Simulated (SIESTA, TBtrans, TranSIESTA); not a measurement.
# Green-function transport: Pt chain with one Ti atom in line (relaxed at zero bias, lead layers held), part 5 of 6

Aim: the current through Pt chain with one Ti atom in line (relaxed at zero bias, lead layers held) as the bias grows, with the potential solved under bias. The current runs along the third cell vector; the first and last atoms are layers of the leads.

SIESTA 5.4.2, TranSIESTA 5.4.2 and TBtrans 5.4.2; LDA, numerical atomic orbitals (DZP), PseudoDojo norm-conserving files converted to PSML; Green functions with half-infinite leads (the session's first sound run).

So far, transmission at the Fermi level: step 5 (T(E) at 0 V, case first run) 1.34; step 7 (bias 0.25 V) 1.33. Also open channels of the lead: step 5 4.00.

**9. Transmission and current under bias, bias 0.5 V**

This step: LDA, numerical atomic orbitals (DZP), PseudoDojo norm-conserving files converted to PSML; open system by non-equilibrium Green functions (TBtrans 5.4.2).

Input file TBT.fdf:

```
TS.Voltage 0.5 eV
%block TBT.k
  1 0 0 0.0
  0 1 0 0.0
  0 0 1 0.0
%endblock TBT.k
%block TBT.Contour.line
  from -2.0125 eV to 2.0125 eV
  delta 0.025 eV
  method mid-rule
%endblock TBT.Contour.line
TBT.T.Bulk true
TBT.DOS.Gf true
TBT.T.Eig 3
TBT.Elecs.Eta 0.0001 eV
TBT.DOS.A true
TBT.Current.Orb true
%include DEV.fdf
```

On the command line:

```
$ OMP_NUM_THREADS=1 mpirun -n 4 tbtrans TBT.fdf > main.tbt0.5.out
```

Output:

```text
[set-up: chosen lines alone; mixer, timer, moment and ruler lines and repeats of a warning are left out throughout]
                           *  WELCOME TO TBtrans  *
reinit: Reading from file TBT.fdf
reinit: System Label: DEV
tbt: Number of transport k-points = 1
tbt: Electronic temperature (reference)             =  300.0000 K
tbt: Voltage                                        =    0.5000 Volts
tbt:           >> Electrodes <<
tbt: >> Left
tbt:   Chemical shift                               =    0.250000 eV
tbt:   Electronic temperature                       =  300.000000 K
[...]
tbt:   Chemical shift                               =   -0.250000 eV
tbt:   Electronic temperature                       =  300.000000 K
tbt:   Electrode self-energy imaginary Eta          =  0.1000E-03 eV
ts:              >> TBtrans contour <<
 Left principal cell is perfect!
 Right principal cell is perfect!
Region (5): [A]-device
  [ 5 -- 9 ]
  [ 1 -- 4 ]
  [ 5 -- 7 ]
  [ 10 -- 13 ]
  [ 7 -- 9 ]
Region (3): [TRI] device region
tbt: [memory] sum of electrode and sparse: 1.105 MB
tbt: Estimated file size of DEV.TBT.nc: 4.598 MB
[...]
Currents (ensure entire Fermi function window):
Left -> Right, V [V] / I [A]: 0.500000     V / 0.245504E-04 A
Left -> Right, V [V] / P [W]: 0.500000     V / -.625096E-05 W
```

Elapsed: 2.4 s, on 4 MPI ranks of Arm Neoverse V2, shared host; peak memory 0.19 GiB.

One spin; bias 0.5 V. Table of transmission by energy, zero at the mean Fermi level:

energy (eV), transmission and a bar from the least value:
```
   -2.000       1.11 ####################
   -1.900       0.68 
   -1.800       0.74 ###
   -1.700       0.71 #
   -1.600       0.74 ###
   -1.500       1.10 ####################
   -1.400       1.10 ####################
   -1.300       1.15 ######################
   -1.200       1.14 ######################
   -1.100       1.14 #####################
   -1.000       1.14 ######################
   -0.900       1.15 ######################
   -0.800       1.16 #######################
   -0.700       1.18 #######################
   -0.600       1.20 ########################
   -0.500       1.22 #########################
   -0.400       1.24 ##########################
   -0.300       1.27 ############################
   -0.200       1.29 #############################
   -0.100       1.31 ##############################
   -0.025       1.32 ##############################
    0.000       1.32 ##############################
    0.100       1.21 #########################
    0.200       1.19 ########################
    0.300       1.16 #######################
    0.400       1.09 ###################
    0.500       0.84 #######
    0.600       0.83 #######
    0.700       0.84 #######
    0.800       0.85 ########
    0.900       0.85 ########
    1.000       0.86 ########
    1.100       0.87 #########
    1.200       0.88 #########
    1.300       0.89 ##########
    1.375       0.92 ###########
    1.400       0.73 ##
    1.500       0.88 #########
    1.600       0.89 ##########
    1.700       0.89 ##########
    1.800       0.90 ##########
    1.900       0.90 ##########
    2.000       0.91 ###########
```

The current is 49.1 μA for both spins, so I/V is 1.27 G0. TBtrans prints one spin, half of that. By hand: Landauer's sum over the window from -0.25 to 0.25 eV: T at five even points is 1.28, 1.31, 1.32, 1.20, 1.18, Simpson's rule gives a mean of 1.26, and I ≈ 77.48 µS × 1.26 × 0.5 V = 48.8 μA, with sharp Fermi edges.

**10. The open system under bias, bias 0.75 V**

This step: LDA, numerical atomic orbitals (DZP), PseudoDojo norm-conserving files converted to PSML; open system by non-equilibrium Green functions (TranSIESTA 5.4.2).

The bias moves on to 0.75 V from the last converged density.

Input file DEV.fdf:

```
SystemLabel DEV
NumberOfAtoms 13
NumberOfSpecies 2
%block ChemicalSpeciesLabel
  1 78 Pt
  2 22 Ti
%endblock ChemicalSpeciesLabel
LatticeConstant 1.0 Ang
%block LatticeVectors
  9.000000 0.000000 0.000000
  0.000000 9.000000 0.000000
  0.000000 0.000000 30.966800
%endblock LatticeVectors
AtomicCoordinatesFormat Ang
%block AtomicCoordinatesAndAtomicSpecies
  4.500000 4.500000 1.200000 1
  4.500000 4.500000 3.600000 1
  4.500000 4.500000 6.000000 1
  4.500000 4.500000 8.400000 1
  4.500000 4.500000 10.782369 1
  4.500000 4.500000 13.320309 1
  4.500000 4.500000 15.483402 2
  4.500000 4.500000 17.646492 1
  4.500000 4.500000 20.184428 1
  4.500000 4.500000 22.566800 1
  4.500000 4.500000 24.966800 1
  4.500000 4.500000 27.366800 1
  4.500000 4.500000 29.766800 1
%endblock AtomicCoordinatesAndAtomicSpecies
XC.Functional LDA
XC.Authors PW92
PAO.BasisSize DZP
PAO.EnergyShift 0.01 Ry
PAO.SplitNorm 0.15
Mesh.Cutoff 300 Ry
ElectronicTemperature 300 K
Spin non-polarized
MaxSCFIterations 120
SCF.MustConverge true
SCF.DM.Tolerance 0.002
SCF.H.Tolerance 0.03 eV
TS.SCF.DM.Tolerance 0.0001
TS.SCF.H.Tolerance 3.675e-04 Ry
SCF.Mixer.Method Pulay
SCF.Mixer.Weight 0.1
SCF.Mixer.History 4
WriteMullikenPop 1
%block kgrid.MonkhorstPack
  1 0 0 0.0
  0 1 0 0.0
  0 0 5 0.0
%endblock kgrid.MonkhorstPack
%block TS.Elecs
  Left
  Right
%endblock TS.Elecs
%block TS.Elec.Left
  HS ELEC.TSHS
  DM-init bulk
  chemical-potential Left
  semi-inf-direction -A3
  electrode-position 1
  bulk true
  Eta 0.0001 eV
  Out-of-core true
  tbt.Out-of-core false
%endblock TS.Elec.Left
%block TS.Elec.Right
  HS ELEC.TSHS
  DM-init bulk
  chemical-potential Right
  semi-inf-direction +A3
  electrode-position end -1
  bulk true
  Eta 0.0001 eV
  Out-of-core true
  tbt.Out-of-core false
%endblock TS.Elec.Right
%block TS.ChemPots
  Left
  Right
%endblock TS.ChemPots
%block TS.ChemPot.Left
  mu V/2
  contour.eq
    begin
      C-Left
      T-Left
    end
%endblock TS.ChemPot.Left
%block TS.Contour.C-Left
  part circle
  from -120.0 eV + V/2 to -10 kT + V/2
  points 40
  method g-legendre
%endblock TS.Contour.C-Left
%block TS.Contour.T-Left
  part tail
  from prev to inf
  points 10
  method g-fermi
%endblock TS.Contour.T-Left
%block TS.ChemPot.Right
  mu -V/2
  contour.eq
    begin
      C-Right
      T-Right
    end
%endblock TS.ChemPot.Right
%block TS.Contour.C-Right
  part circle
  from -120.0 eV - V/2 to -10 kT - V/2
  points 40
  method g-legendre
%endblock TS.Contour.C-Right
%block TS.Contour.T-Right
  part tail
  from prev to inf
  points 10
  method g-fermi
%endblock TS.Contour.T-Right
TS.Elecs.Neglect.Principal true
TS.Contours.Eq.Pole 2.5 eV
%block TS.Contours.nEq
  neq
%endblock TS.Contours.nEq
%block TS.Contour.nEq.neq
  part line
  from -|V|/2 - 5 kT to |V|/2 + 5 kT
  delta 0.02 eV
  method mid-rule
%endblock TS.Contour.nEq.neq
SaveElectrostaticPotential true
DM.UseSaveDM true
SolutionMethod transiesta
TS.Voltage 0.75 eV
TS.SCF.dQ.Converge false
TS.Contours.nEq.Eta 0.005 eV
```

On the command line:

```
$ OMP_NUM_THREADS=1 mpirun -n 4 siesta DEV.fdf > main.scf0.75.out
```

Output:

```text
[...]
initatomlists: Number of atoms, orbitals, and projectors:     13   247   402
siesta: k-grid: Number of k-points = 3
ts: Voltage                                         =    0.7500 Volts
Attempting to read DM, EDM from TSDE file... Succeeded...
InitMesh: MESH = 96 x 96 x 324 = 2985984
[...]
iscf     Eharris(eV)        E_KS(eV)     FreeEng(eV)     dDmax    Ef(eV) dHmax(eV)
[...]
ts-scf:   15   -54053.525186   -54053.522415   -54053.522415  0.000264 -5.485564  0.006232
ts-q:    83.193    71.240     0.758    71.240     0.777 -0.315E-01
[...]
ts-q:    83.193    71.240     0.758    71.240     0.777 -0.313E-01
ts-scf:   18   -54053.519513   -54053.520177   -54053.520177  0.000052 -5.485564  0.001420
[...]
SCF Convergence by DM+H criterion
max |DM_out - DM_in|         :     0.0000515691
max |H_out - H_in|      (eV) :     0.0014197961
     Q(TS) - Q(dev)          :    -0.0313474255
SCF cycle converged after 18 iterations
Total charge                  [Q]  :    227.96865
Excess charge                [dQ]  : -3.13474E-02
siesta:         Total =  -44218.931945
siesta:         Fermi =      -5.485564
dhscf: Vacuum level (max, mean) =    0.527690   -0.071955 eV
Job completed
```

Wall time 11 s (4 MPI ranks); peak memory 1.1 GiB.

Electrostatic, mean over the points within 1.5 Å of the atoms' projections. The potential energy less that at 0 V, bias 0.75 V by z:

```
z (Å)  potential energy less that at 0 V, bias 0.75 V (eV)
    0                                                0.375
    1                                                0.364
    2                                                0.352
    3                                                0.341
    4                                                0.330
    5                                                0.320
    6                                                0.310
    7                                                0.303
    8                                                0.300
    9                                                0.311
   10                                                0.335
   11                                                0.340
   12                                                0.166
   13                                               0.0713
   14                                                0.116
   15                                                0.115
   16                                              -0.0170
   17                                              -0.0461
   18                                               0.0160
   19                                               -0.150
   20                                               -0.314
   21                                               -0.342
   22                                               -0.332
   23                                               -0.314
   24                                               -0.310
   25                                               -0.315
   26                                               -0.323
   27                                               -0.333
   28                                               -0.344
   29                                               -0.355
   30                                               -0.367
```

The open region is not held to a fixed charge; it ends 0.031 electron under neutrality, which can shift levels.

**11. Transmission and current under bias, bias 0.75 V**

This step: LDA, numerical atomic orbitals (DZP), PseudoDojo norm-conserving files converted to PSML; open system by non-equilibrium Green functions (TBtrans 5.4.2).

TBT.fdf: that of step 9 with these lines changed.

```diff
@@ -1,2 +1,2 @@
-TS.Voltage 0.5 eV
+TS.Voltage 0.75 eV
 %block TBT.k
```

On the command line:

```
$ OMP_NUM_THREADS=1 mpirun -n 4 tbtrans TBT.fdf > main.tbt0.75.out
```

Output:

```text
[set-up: chosen lines alone; mixer, timer, moment and ruler lines and repeats of a warning are left out throughout]
                           *  WELCOME TO TBtrans  *
reinit: Reading from file TBT.fdf
reinit: System Label: DEV
tbt: Number of transport k-points = 1
tbt: Electronic temperature (reference)             =  300.0000 K
tbt: Voltage                                        =    0.7500 Volts
tbt:           >> Electrodes <<
tbt: >> Left
tbt:   Chemical shift                               =    0.375000 eV
tbt:   Electronic temperature                       =  300.000000 K
[...]
tbt:   Chemical shift                               =   -0.375000 eV
tbt:   Electronic temperature                       =  300.000000 K
tbt:   Electrode self-energy imaginary Eta          =  0.1000E-03 eV
ts:              >> TBtrans contour <<
 Left principal cell is perfect!
 Right principal cell is perfect!
Region (5): [A]-device
  [ 5 -- 9 ]
  [ 1 -- 4 ]
  [ 5 -- 7 ]
  [ 10 -- 13 ]
  [ 7 -- 9 ]
Region (3): [TRI] device region
tbt: [memory] sum of electrode and sparse: 1.105 MB
tbt: Estimated file size of DEV.TBT.nc: 4.598 MB
[...]
Currents (ensure entire Fermi function window):
Left -> Right, V [V] / I [A]: 0.750000     V / 0.342479E-04 A
Left -> Right, V [V] / P [W]: 0.750000     V / -.134234E-04 W
```

The job ended after 2.4 s (4 MPI ranks; peak memory 0.2 GiB).

One spin; bias 0.75 V. The transmission by energy, zero at the mean Fermi level:

```
energy (eV)  transmission
     -2.000          1.03
     -1.900         0.787
     -1.800         0.785
     -1.700         0.756
     -1.600         0.746
     -1.500         0.973
     -1.400          1.16
     -1.300          1.09
     -1.200          1.11
     -1.100          1.13
     -1.000          1.14
     -0.900          1.15
     -0.800          1.16
     -0.700          1.18
     -0.600          1.20
     -0.500          1.22
     -0.400          1.24
     -0.300          1.26
     -0.200          1.28
     -0.125          1.28
     -0.100          1.28
      0.000          1.17
      0.100          1.16
      0.200          1.13
      0.300          1.05
      0.400         0.835
      0.500         0.842
      0.600         0.848
      0.700         0.850
      0.800         0.844
      0.900         0.851
      1.000         0.858
      1.100         0.865
      1.200         0.872
      1.300         0.881
      1.400         0.911
      1.425         0.952
      1.500         0.871
      1.600         0.884
      1.700         0.891
      1.800         0.897
      1.900         0.903
      2.000         0.908
```

The current is 68.5 μA for both spins, so I/V is 1.18 G0. TBtrans prints one spin, half of that.

**12. Transmission and current under bias, bias 1 V**

The self-consistent run for this step, of the same form as before, is left out; it ended after 38 cycles with 0.031 electron out of balance.

TBT.fdf: that of step 11 with these lines changed.

```diff
@@ -1,2 +1,2 @@
-TS.Voltage 0.75 eV
+TS.Voltage 1.0 eV
 %block TBT.k
```

On the command line:

```
$ OMP_NUM_THREADS=1 mpirun -n 4 tbtrans TBT.fdf > main.tbt1.out
```

Output:

```text
[set-up: chosen lines alone; mixer, timer, moment and ruler lines and repeats of a warning are left out throughout]
                           *  WELCOME TO TBtrans  *
reinit: Reading from file TBT.fdf
reinit: System Label: DEV
tbt: Number of transport k-points = 1
tbt: Electronic temperature (reference)             =  300.0000 K
tbt: Voltage                                        =    1.0000 Volts
tbt:           >> Electrodes <<
tbt: >> Left
tbt:   Chemical shift                               =    0.500000 eV
tbt:   Electronic temperature                       =  300.000000 K
[...]
tbt:   Chemical shift                               =   -0.500000 eV
tbt:   Electronic temperature                       =  300.000000 K
tbt:   Electrode self-energy imaginary Eta          =  0.1000E-03 eV
ts:              >> TBtrans contour <<
 Left principal cell is perfect!
 Right principal cell is perfect!
Region (5): [A]-device
  [ 5 -- 9 ]
  [ 1 -- 4 ]
  [ 5 -- 7 ]
  [ 10 -- 13 ]
  [ 7 -- 9 ]
Region (3): [TRI] device region
tbt: [memory] sum of electrode and sparse: 1.105 MB
tbt: Estimated file size of DEV.TBT.nc: 4.598 MB
[...]
Currents (ensure entire Fermi function window):
Left -> Right, V [V] / I [A]:  1.00000     V / 0.413110E-04 A
Left -> Right, V [V] / P [W]:  1.00000     V / -.223200E-04 W
```

Wall time 2.4 s (4 MPI ranks); peak memory 0.2 GiB.

One spin; bias 1 V. Transmission against energy, zero at the mean Fermi level:

```
energy (eV)  transmission
     -2.000          1.24
     -1.900         0.905
     -1.800         0.840
     -1.700         0.811
     -1.600         0.783
     -1.500         0.847
     -1.400          1.13
     -1.350          1.18
     -1.300          1.16
     -1.200          1.09
     -1.100          1.09
     -1.000          1.13
     -0.900          1.15
     -0.800          1.16
     -0.700          1.17
     -0.600          1.19
     -0.500          1.21
     -0.400          1.23
     -0.300          1.24
     -0.275          1.24
     -0.200          1.23
     -0.100          1.13
      0.000          1.12
      0.100          1.09
      0.200         0.992
      0.300         0.825
      0.400         0.832
      0.500         0.839
      0.600         0.845
      0.700         0.850
      0.800         0.854
      0.900         0.845
      1.000         0.852
      1.100         0.859
      1.200         0.867
      1.300         0.875
      1.400         0.888
      1.475         0.957
      1.500         0.772
      1.600         0.874
      1.700         0.885
      1.800         0.892
      1.900         0.899
      2.000         0.905
```

The current is 82.6 μA for both spins, so I/V is 1.07 G0. TBtrans prints one spin, half of that.

**13. Transmission and current under bias, bias 1.25 V**

The self-consistent run for this step, of the same form as before, is left out; it ended after 47 cycles with 0.031 electron out of balance.

TBT.fdf: that of step 12 with these lines changed.

```diff
@@ -1,2 +1,2 @@
-TS.Voltage 1.0 eV
+TS.Voltage 1.25 eV
 %block TBT.k
```

On the command line:

```
$ OMP_NUM_THREADS=1 mpirun -n 4 tbtrans TBT.fdf > main.tbt1.25.out
```

Output:

```text
[set-up: chosen lines alone; mixer, timer, moment and ruler lines and repeats of a warning are left out throughout]
                           *  WELCOME TO TBtrans  *
reinit: Reading from file TBT.fdf
reinit: System Label: DEV
tbt: Number of transport k-points = 1
tbt: Electronic temperature (reference)             =  300.0000 K
tbt: Voltage                                        =    1.2500 Volts
tbt:           >> Electrodes <<
tbt: >> Left
tbt:   Chemical shift                               =    0.625000 eV
tbt:   Electronic temperature                       =  300.000000 K
[...]
tbt:   Chemical shift                               =   -0.625000 eV
tbt:   Electronic temperature                       =  300.000000 K
tbt:   Electrode self-energy imaginary Eta          =  0.1000E-03 eV
ts:              >> TBtrans contour <<
 Left principal cell is perfect!
 Right principal cell is perfect!
Region (5): [A]-device
  [ 5 -- 9 ]
  [ 1 -- 4 ]
  [ 5 -- 7 ]
  [ 10 -- 13 ]
  [ 7 -- 9 ]
Region (3): [TRI] device region
tbt: [memory] sum of electrode and sparse: 1.105 MB
tbt: Estimated file size of DEV.TBT.nc: 4.598 MB
[...]
Currents (ensure entire Fermi function window):
Left -> Right, V [V] / I [A]:  1.25000     V / 0.482233E-04 A
Left -> Right, V [V] / P [W]:  1.25000     V / -.326861E-04 W
```

The job ended after 2.4 s (4 MPI ranks; peak memory 0.2 GiB).

One spin; bias 1.25 V. Table of transmission by energy, zero at the mean Fermi level:

```
energy (eV)  transmission
     -2.000          1.23
     -1.900          1.04
     -1.800         0.907
     -1.700         0.865
     -1.600         0.833
     -1.500         0.828
     -1.400         0.999
     -1.300          1.20
     -1.200          1.16
     -1.100          1.10
     -1.000          1.05
     -0.900          1.13
     -0.800          1.15
     -0.700          1.17
     -0.600          1.18
     -0.500          1.20
     -0.400          1.20
     -0.300          1.17
     -0.200          1.08
     -0.100          1.08
      0.000          1.04
      0.100         0.918
      0.200         0.814
      0.300         0.822
      0.400         0.828
      0.500         0.834
      0.600         0.840
      0.700         0.845
      0.800         0.850
      0.900         0.855
      1.000         0.848
      1.100         0.853
      1.200         0.860
      1.300         0.869
      1.400         0.879
      1.500         0.904
      1.525         0.928
      1.600         0.842
      1.700         0.875
      1.800         0.885
      1.900         0.893
      2.000         0.900
```

The current is 96.4 μA for both spins, so I/V is 0.996 G0. TBtrans prints one spin, half of that. By hand: Landauer's sum over the window from -0.625 to 0.625 eV: T at five even points is 1.18, 1.18, 1.04, 0.822, 0.841, Simpson's rule gives a mean of 1.01, and I ≈ 77.48 µS × 1.01 × 1.25 V = 97.6 μA, with sharp Fermi edges.

(Continued in part 6 of 6.)

[Logs are printed without paths, hosts, clocks, repeated set-up lines and the standing remarks that a program may print on its own settings, such as how far it seeks lower states.]

[Hosts, paths, dates, database ids (printed as entryN), source tags and the programs' standing remarks are cut or masked in the printed files.]

[The hand estimate by Mott's formula is printed only where it lies within 25 % of the full integral.]
